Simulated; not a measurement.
# One crystal, many levels of theory: ZrSe2/ZrSe2 (1T multilayer)

What gap does each level of theory give for ZrSe2/ZrSe2 (1T multilayer), and in what time?

Main program and level: unnamed code; density functionals, hybrids and G0W0, plane waves, PAW.

## (1) Set-up

The cell holds 6 atoms: 2 Zr and 4 Se. Cell: a = 3.713 Å, b = 3.713 Å, c = 41.400 Å, α = 90.0°, β = 90.0°, γ = 120.0°. Regions: layer 1 (ZrSe2), 3 atoms (1 Zr and 2 Se); layer 2 (ZrSe2), 3 atoms (1 Zr and 2 Se). Vacuum lies along c.

The structure was relaxed with LDA. The runs that relaxed it are not among those shown. The Coulomb interaction is cut off across the vacuum.

The logs state that the PAW files were generated under PBE.

## (2) LDA on the 6×6×1 mesh

Levels along a band path and on the mesh show where this functional puts the band edges.

This step: DFT, LDA, plane waves, PAW; PAW set soft_1.

input.yaml

```yaml
crystal:
  lattice:
    - [3.7126241146, 0.0, 0.0]
    - [-1.8563120573, 3.2152267979, 0.0]
    - [0.0, 0.0, 41.4]
  atoms:
    - { symbol: Zr, position: [0.0, 0.0, 0.4281342289] }
    - { symbol: Se, position: [0.3333333333, 0.6666666667, 0.4661160946] }
    - { symbol: Se, position: [0.6666666667, 0.3333333333, 0.39033827] }
    - { symbol: Zr, position: [0.0, 0.0, 0.5718657711] }
    - { symbol: Se, position: [0.3333333333, 0.6666666667, 0.60966173] }
    - { symbol: Se, position: [0.6666666667, 0.3333333333, 0.5338839054] }
  periodic: [true, true, false]
kpoints:
  mp_grid: { grid: [6, 6, 1] }
  band_path:
    path:
      - [0, 0, 0]
      - [0.5, 0, 0]
      - [0.3333333333333, 0.3333333333333, 0]
      - [0, 0, 0]
    npoints: 10
hamiltonian:
  xc: lda
  pseudopotentials: { kind: paw, paw: { folder: soft_1 }, xc_functional: pbe }
scf:
  occupations: { method: fermi_dirac, width: 0.02 }
  n_extra_bands: 6
output:
  eigenvalues: true
  forces: true
  stress: true
  write_density: true
  write_potential: true
  elf: true
  volumetric_format: npy
```

Run with:

```
> dft run input.yaml --threads 4 --pin off --max-ram 17510MiB --backend cpu --events-out ev --progress --plain --runs-dir out
```

Numbers of over 12 decimals in the logs are rounded to 6 here.

Output:

```text
scf.n_extra_bands = 6 over 44 filled bands (N_el = 88.0): the run solves 50 bands
Engine: dft, aarch64-unknown-linux-gnu
Pseudopotentials: kind: paw
Pseudopotential: Zr, paw, valence charge 12, recommended cutoff 420 eV (normal), soft_1/Zr.paw
Pseudopotential: Se, paw, valence charge 16, recommended cutoff 420 eV (normal), soft_1/Se.paw
Functional definition: SPW92
  exchange = slater_x
  correlation = pw_c
Crystal: 6 atoms, lattice volume = 494.189 Å³
Basis set: ecut = 420 eV, 9715 PW (Γ)
Bands: 50, of which v1, the nominal top of the filled ones, is band 44 counted from 1 (43 counted from 0)
Symmetry: 12 space group operations
Space group: P-3m1 (ITA 164), of the structure as read, at distance tolerance 7.9e-5 Å
k-points: 7 of 36
Non-local potential: Zr, projectors of the file, l = 0: 3, l = 1: 2, l = 2: 2, l = 3: 1
Non-local potential: Se, projectors of the file, l = 0: 2, l = 1: 2, l = 2: 3, l = 3: 1
PAW form: soft (Blöchl's): semilocal exchange-correlation on the pseudo side does not see the compensation charge
PAW frozen core: Zr, regenerated for the run's functional, and the local potential with it (the file was generated under x = pbe(κ = 0.804, μ = 0.219515), c = pbe(β = 0.066725))
PAW frozen core: Se, regenerated for the run's functional, and the local potential with it (the file was generated under x = pbe(κ = 0.804, μ = 0.219515), c = pbe(β = 0.066725))
PAW one-centre angular grid: Zr, 590 points (default); XC on 64 Gauss nodes
PAW one-centre angular grid: Se, 590 points (default); XC on 64 Gauss nodes
Initial density: superposition of atomic densities (neutral atoms: chi_scale 0, normalization atom)
Initial wavefunctions: pseudopotential atomic-orbital guess
Functional: x = slater, c = lda
SCF iter   1: F=—  HF=-29697.035562 eV  |F-HF|=—  |Δ(HF+E_count)|=         —  Δρ=2.10e-2  dr2=3.25e0  ethr=3.10e-3  ⟨swp⟩=10.7  Hψ=1668  notcnv=0
preconditioner: auto → Resta (q_TF=auto, 2.046 Å⁻¹)  ε∞=2.6  [insulator: Δε(μ)=0.777 eV  Ē_g=7.530 eV  σ=0.020 eV  W_gap=1.00  n_scr=80 (ndim 8)  ℏωp=9.4 eV  f_vac=0.693  D(μ)=0.00/eV (n_scr^D=0)  ε∞_Penn≈2.6  vacuum switching on, ρ_ref=4.1e-3 e/Å³]
SCF iter   2: F=—  HF=-29696.038484 eV  |F-HF|=—  |Δ(HF+E_count)|=   9.97e-1  Δρ=8.26e-3  dr2=4.83e-1  ethr=3.10e-3  ⟨swp⟩=3.9  Hψ=692  notcnv=0  defer=10
preconditioner: auto → LDOS  [insulator: Δε(μ)=0.192 eV  Ē_g=7.016 eV  σ=0.020 eV  W_gap=0.98  n_scr=80 (ndim 8)  ℏωp=9.4 eV  f_vac=0.693  D(μ)=0.11/eV (n_scr^D=2)  ε∞_Penn≈2.8  β→1.0]
SCF iter   3: F=—  HF=-29696.095553 eV  |F-HF|=—  |Δ(HF+E_count)|=   5.71e-2  Δρ=6.46e-3  dr2=1.00e0  ethr=5.49e-4  ⟨swp⟩=4.4  Hψ=867  notcnv=0  defer=10
SCF iter   4: F=—  HF=-29695.908172 eV  |F-HF|=—  |Δ(HF+E_count)|=   1.87e-1  Δρ=1.39e-3  dr2=2.74e-2  ethr=5.49e-4  ⟨swp⟩=4.1  Hψ=647  notcnv=0  defer=9
SCF iter   5: F=—  HF=-29695.903067 eV  |F-HF|=—  |Δ(HF+E_count)|=   5.10e-3  Δρ=2.78e-4  dr2=6.30e-4  ethr=3.11e-5  ⟨swp⟩=3.0  Hψ=600  notcnv=0  defer=9
SCF iter   6: F=—  HF=-29695.902950 eV  |F-HF|=—  |Δ(HF+E_count)|=   1.17e-4  Δρ=1.08e-4  dr2=1.95e-4  ethr=7.16e-7  ⟨swp⟩=3.9  Hψ=759  notcnv=0  defer=9
SCF iter   7: F=—  HF=-29695.902948 eV  |F-HF|=—  |Δ(HF+E_count)|=   1.95e-6  Δρ=4.08e-5  dr2=5.17e-6  ethr=2.22e-7  ⟨swp⟩=2.9  Hψ=437  notcnv=0  defer=9
SCF iter   8: F=—  HF=-29695.903107 eV  |F-HF|=—  |Δ(HF+E_count)|=   1.59e-4  Δρ=1.10e-5  dr2=2.46e-7  ethr=5.87e-9  ⟨swp⟩=3.3  Hψ=755  notcnv=0  defer=9
SCF iter   9: F=-29695.903107 eV  HF=-29695.903107 eV  |F-HF|=4.81e-9  |Δ(HF+E_count)|=   2.48e-7  Δρ=2.79e-6  dr2=2.67e-8  ethr=1.14e-10  ⟨swp⟩=23.7  Hψ=3532  notcnv=0
SCF 1 converged in 9 iterations: F = -29695.903107 eV  dr2 = 2.67e-8
[...]
NSCF: frozen V_eff on 31 k-points
WARN: The output density's exchange-correlation potential varies sharply where the density is thin. Do not read a vacuum level from v_tot or v_xc, or from such a field of the output density. On a cell that repeats whose density bears no net charge and no dipole along the vacuum's axis use v_es (v_loc + v_h of the components); under efield.dipole_correction with no amplitude use v_es + v_field, which holds any externa [...]
SCF converged after 9 iterations
Free energy (F): -29695.903107 eV
Harris-Foulkes:  -29695.903107 eV  (|F-HF|=4.81e-9)
Internal energy: -29695.902695 eV  (E = F + TS)
E sigma→0 (E₀):  -29695.902901 eV
Entropy (-TS):   -0.000412 eV (-0.069 meV/atom)
Fermi energy:    -5.557883 eV
--- Per-component energies (eV) ---
  E_band       = -3071.572444
  E_kinetic    = 1081.037451
  E_local      = -396948.791454  (includes V_loc(G=0)·N_el)
  E_nonlocal   = -1247.694728
  E_hartree    = 197872.716012
  E_xc         = -648.817404
  E_vxc        = -730.547462  (∫ρ·V_xc dr)
  E_paw        = -13900.139835  (= ΣΔE_a)
  E_vpaw       = -971.012176  (= ΣTr[D̂ρ^β])
  E_aug_tail   = -0.001544  (compensation charges beyond the density's cutoff)
  E_ewald      = 184086.178567
  E_core_change = 9.610240  (= ΣΔE_core)
  E_smearing   = -0.000412  (= −TS)
  E_closure    = -0.000000  (closes the sum)
  Σ components = -29695.903107   (vs F -29695.903107, Δ=0.00e0)
--- Forces (eV/Å), atoms counted from 1 ---
  atom   1  Zr     0.00000000    -0.00000000     0.00063157
  atom   2  Se    -0.00000000    -0.00000000     0.00017966
  atom   3  Se     0.00000000     0.00000000     0.00080723
  atom   4  Zr     0.00000000     0.00000000    -0.00063157
  atom   5  Se     0.00000000    -0.00000000    -0.00080723
  atom   6  Se    -0.00000000     0.00000000    -0.00017966
  max |Σ_I F_I| component: 2.31e-18 eV/Å
--- 2D stress c σ (N/m, compression-positive) ---
        0.003413       0.000000       0.000000
       -0.000000       0.003413       0.000000
        0.000000       0.000000       0.000000
  P = ½ c Tr σ = 0.0034 N/m
--- Band table (eV; the first three rows and the last of 7) ---
  k-point 0: bands = [... 40 lower, -5.7857, -5.7857, -5.6382, -5.6382, -4.6838, -4.6838, -4.6609, -4.6609, ... 2 higher]
  k-point 1: bands = [... 40 lower, -6.7754, -6.5328, -6.3602, -6.1217, -4.7423, -4.7242, -3.8699, -3.8406, ... 2 higher]
  k-point 2: bands = [... 40 lower, -7.3197, -6.9497, -6.7318, -6.6588, -5.2661, -5.1549, -3.2712, -3.1990, ... 2 higher]
  k-point 6: bands = [... 40 lower, -8.0489, -7.8456, -7.8456, -7.5999, -3.8716, -3.8363, -3.4482, -3.4482, ... 2 higher]
```

Elapsed: 7.1 s, on 4 threads of Arm Neoverse V2, shared host; peak memory 1 GiB; 27 s of CPU time.

This step gave:

| Item | Value |
| --- | --- |
| filled bands | 44 |
| gap | 0.1689 eV |
| valence top at | Γ |
| conduction bottom at | M |
| least direct gap | 0.9544 eV |
| cell height | 41.4 Å |
| thickness between outer atoms | 9.080 Å |
| ionisation potential (top face) | 5.638 eV |
| electron affinity (top face) | 5.469 eV |

Over mesh and path the gap is 0.169 eV, from k = Γ to k = (0.500, 0.000, 0.000). The least direct gap found is 0.954 eV, at k = Γ. The program's warnings for this run: xc potential rough in thin density.

## (3) LDA+SOC on the 6×6×1 mesh

This run has two-component orbitals with spin-orbit coupling.

This step: DFT, LDA with spin-orbit coupling, plane waves, PAW; PAW set soft_1.

input.yaml: that of step 2 with these lines changed.

```diff
@@ -16,14 +16,13 @@
   band_path:
-    path:
-      - [0, 0, 0]
-      - [0.5, 0, 0]
-      - [0.3333333333333, 0.3333333333333, 0]
-      - [0, 0, 0]
-    npoints: 10
+    path: [[0.0, 0.0, 0.0], [0.5, 0.0, 0.0], [0.3333333333, 0.3333333333, 0.0]]
+    npoints: 1
 hamiltonian:
   xc: lda
-  pseudopotentials: { kind: paw, paw: { folder: soft_1 }, xc_functional: pbe }
+  pseudopotentials: { kind: paw_fr, paw: { folder: soft_1 }, xc_functional: pbe }
 scf:
   occupations: { method: fermi_dirac, width: 0.02 }
-  n_extra_bands: 6
+  n_extra_bands: 12
+magnetization:
+  noncollinear: true
+  spin_orbit: true
 output:
@@ -32,5 +31 @@
   stress: true
-  write_density: true
-  write_potential: true
-  elf: true
-  volumetric_format: npy
```

Output:

```text
[...]
non-collinear run that drives no moment, with spin-orbit: no starting moment large enough to seed its density (crystal.atoms[].spin), no starting occupations that ask for one, no magnetisation constraint and no magnetic field, so the semilocal B_xc is pinned to zero
Crystal: 6 atoms, lattice volume = 494.189 Å³
Basis set: ecut = 420 eV, 9715 PW (Γ)
Bands: 100, of which v1, the nominal top of the filled ones, is band 88 counted from 1 (87 counted from 0)
Symmetry: 12 space group operations + 12 with time reversal
[...]
k-points: 7 of 36
Projection manifold: j_resolved (fully-relativistic pseudo-atomic orbitals)
[...]
atom   2  Se     0.00000000    -0.00000000     0.02332965
  atom   3  Se     0.00000000     0.00000000    -0.02571743
  atom   4  Zr    -0.00000000     0.00000000    -0.00467891
  atom   5  Se     0.00000000    -0.00000000     0.02571743
  atom   6  Se     0.00000000     0.00000000    -0.02332965
  max |Σ_I F_I| component: 3.47e-18 eV/Å
--- 2D stress c σ (N/m, compression-positive) ---
       -0.207712       0.000000       0.000000
        0.000000      -0.207712       0.000000
        0.000000       0.000000       0.000000
  P = ½ c Tr σ = -0.2077 N/m
--- Band table (eV; the first three rows and the last of 7) ---
  k-point 0: bands = [... 84 lower, -5.6302, -5.6302, -5.4795, -5.4795, -4.6810, -4.6810, -4.6737, -4.6737, ... 8 higher]
  k-point 1: bands = [... 84 lower, -6.3889, -6.3889, -6.0770, -6.0770, -4.7366, -4.7366, -4.7192, -4.7192, ... 8 higher]
  k-point 2: bands = [... 84 lower, -6.8287, -6.8287, -6.5674, -6.5674, -5.2603, -5.2603, -5.1502, -5.1502, ... 8 higher]
  k-point 6: bands = [... 84 lower, -7.8165, -7.8165, -7.5977, -7.5977, -3.8650, -3.8650, -3.8303, -3.8303, ... 8 higher]
[key lines of the parts left out:]
SCF converged after 11 iterations
Magnetization: |M| = 0.0000 μB,  M = (+0.0000, +0.0000, +0.0000) μB
Free energy (F): -29698.169716 eV
Fermi energy:    -5.490290 eV
```

Run time: 33 s. Hardware: 4 threads; peak memory 2.9 GiB; 2.2 min of CPU time.

This step gave:

```yaml
gap: 0.01563 eV
valence_top_at: Γ
conduction_bottom_at: M
least_direct_gap: 0.7985 eV
cell_height: 41.4 Å
thickness_between_outer_atoms: 9.080 Å
ionisation_potential_top_face: 5.479 eV
electron_affinity_top_face: 5.464 eV
```

Over mesh and listed points the gap is 0.016 eV, from k = Γ to k = (0.500, 0.000, 0.000). The least direct gap found is 0.798 eV, at k = Γ. A gap this narrow can be one between bands that have crossed; their order was not checked. It is no wider than five times the smearing of 0.02 eV. LDA+SOC against LDA: 0.016 − 0.169 = −0.153 eV, with the same mesh, set of files (read in its fully relativistic form for the spin-orbit run) and cutoff, and both edges at the same k points. The spin-orbit run sees mesh and listed points alone, so its gap is an upper bound: the coupling can move an edge off these points, and the change over the zone, its sign included where it is small, is not known. The order of the bands was not checked, so with a gap cut this far they may have crossed.

## (4) HSE06 on the 6×6×1 mesh

HSE06 mixes in a quarter of exact exchange at short range.

This step: DFT, HSE06, plane waves, PAW; PAW set soft_1.

input.yaml, the sections that differ from step 3:

```yaml
hamiltonian:
  xc: hse06
  pseudopotentials: { kind: paw, paw: { folder: soft_1 } }
scf:
  occupations: { method: fixed }
  n_extra_bands: 6
output:
  eigenvalues: true
# crystal, kpoints: as in step 3
# magnetization: removed
```

Output:

```text
[...]
davidson cushion auto → on  (no smearing: the cushion is to keep the highest requested band from converging to the state above it; pin scf.eigensolver.cushion to override)
Crystal: 6 atoms, lattice volume = 494.189 Å³
Basis set: ecut = 420 eV, 9715 PW (Γ)
Bands: 50, of which v1, the nominal top of the filled ones, is band 44 counted from 1 (43 counted from 0)
Symmetry: 12 space group operations
[...]
k-points: 7 of 36
[...]
k-point 0: bands = [... 40 lower, -6.1139, -6.1139, -5.9579, -5.9579, -4.1832, -4.1832, -4.1587, -4.1587, ... 2 higher]
  k-point 1: bands = [... 40 lower, -7.1764, -6.8719, -6.6782, -6.4641, -4.2544, -4.2471, -3.3189, -3.3025, ... 2 higher]
  k-point 2: bands = [... 40 lower, -7.7856, -7.4024, -7.1651, -7.0773, -4.8369, -4.7330, -2.6015, -2.5236, ... 2 higher]
  k-point 6: bands = [... 40 lower, -8.6318, -8.4033, -8.4033, -8.1898, -3.2529, -3.2036, -2.8026, -2.8026, ... 2 higher]
  the weakly bound empty levels are not read free of the cell's end (exact_exchange)
[key lines of the parts left out:]
Free energy (F): -30263.260631 eV
Fermi energy:    -5.957923 eV
```

Wall time 2.4 min (4 threads); peak memory 8.7 GiB.

Numbers from this step:

| Property | Result |
| --- | --- |
| gap | 0.8830 eV |
| valence top at | Γ |
| conduction bottom at | M |
| least direct gap | 1.775 eV |
| ionisation potential (top face) | 5.958 eV |
| electron affinity (top face) | 5.075 eV |
| exact-exchange fraction | 0.25 |

Over mesh and listed points the gap is 0.883 eV, from k = Γ to k = (0.500, 0.000, 0.000). The least direct gap found is 1.775 eV, at k = Γ. HSE06 against LDA: 0.883 − 0.169 = +0.714 eV. The runs also differ in occupations, so how much of this comes from the functional alone is not known.

## (5) G0W0@LDA, 6×6×1 mesh, 588 empty bands, screening to 65 eV, PAW set soft_1 files

G0W0 replaces the xc potential by a self-energy built once from the orbitals of the start. Levels are corrected in the window of bands that the input names, at points of the mesh.

This step: G0W0 on LDA, plane waves, PAW; PAW set soft_1.

input.yaml: that of step 4 with these lines changed.

```diff
@@ -15,12 +15,13 @@
   mp_grid: { grid: [6, 6, 1] }
-  band_path:
-    path: [[0.0, 0.0, 0.0], [0.5, 0.0, 0.0], [0.3333333333, 0.3333333333, 0.0]]
-    npoints: 1
 hamiltonian:
-  xc: hse06
-  pseudopotentials: { kind: paw, paw: { folder: soft_1 } }
+  xc: lda
+  pseudopotentials: { kind: paw, paw: { folder: soft_1 }, xc_functional: pbe }
 scf:
   occupations: { method: fixed }
-  n_extra_bands: 6
-output:
-  eigenvalues: true
+  convergence: { dr2_threshold: 1.0e-10 }
+gw:
+  n_empty_bands: 588
+  ecut_chi: 65.0
+  qp_bands: [v2, c2]
+  qp_kpoints: band_edges
+  screening: { model: contour_deformation }
```

Output:

```text
[...]
Crystal: 6 atoms, lattice volume = 494.189 Å³
Basis set: ecut = 420 eV, 9715 PW (Γ)
Bands: 53, of which v1, the nominal top of the filled ones, is band 44 counted from 1 (43 counted from 0)
Symmetry: 12 space group operations
[...]
k-points: 7 of 36
[...]
1    46     -4.7242   -10.5348    -4.5737   -15.7972  0.6930    -3.9980    -4.0355  root
[...]
3    43     -6.9231   -17.1149     1.9262   -15.0959  0.6883    -7.0166    -7.0159  root
     3    44     -6.6707   -17.6149     1.9119   -15.6031  0.6982    -6.7710    -6.7706  root
     3    45     -5.4693   -10.2932    -4.0173   -14.9181  0.7016    -4.8378    -4.8617  root
     3    46     -5.3367   -10.5773    -4.0027   -15.2036  0.7002    -4.6861    -4.7131  root
[key lines of the parts left out:]
SCF converged after 12 iterations
Free energy (F): -29695.903028 eV
Fermi energy:    -5.637614 eV
```

The job ended after 7.5 min (4 threads; peak memory 4.8 GiB).

Numbers from this step:

| Property | Result |
| --- | --- |
| bands summed | 632 |
| plane waves in the screening matrix | 625 |
| G0W0 gap over the corrected points | 0.7689 eV |
| k of the valence top | 0, 0, 0 |
| k of the conduction bottom | 0, -0.5, 0 |
| starting gap on the mesh | 0.1683 eV |
| Z at the valence top | 0.7094 |
| Z at the conduction bottom | 0.7016 |
| least direct G0W0 gap over the corrected points | 1.690 eV |

Over 4 of 7 irreducible mesh points the G0W0 gap is 0.769 eV, from k = Γ to k = (0.000, -0.500, 0.000). The LDA gap of this run on the mesh is 0.168 eV. The two states that bound the G0W0 gap lie that far apart at the start, so the correction of the gap is 0.769 − 0.168 = +0.601 eV.

(Part 1 of 2 ends here.)

[Paths, hosts, dates, memory and timing lines, banners, echoed tables and standing remarks are left out of the program output.]

[Logs are printed without paths, hosts, clocks, repeated set-up lines and the standing remarks that a program may print on its own settings, such as how far it seeks lower states.]

[Runs of the session that timed out or met a known fault of the program may be left out.]

[Cells called generated may have been cut or substituted from an entry of the Crystallography Open Database or the Materials Project.]

[Hosts, paths, dates, database ids (printed as entryN), source tags and the programs' standing remarks are cut or masked in the printed files.]
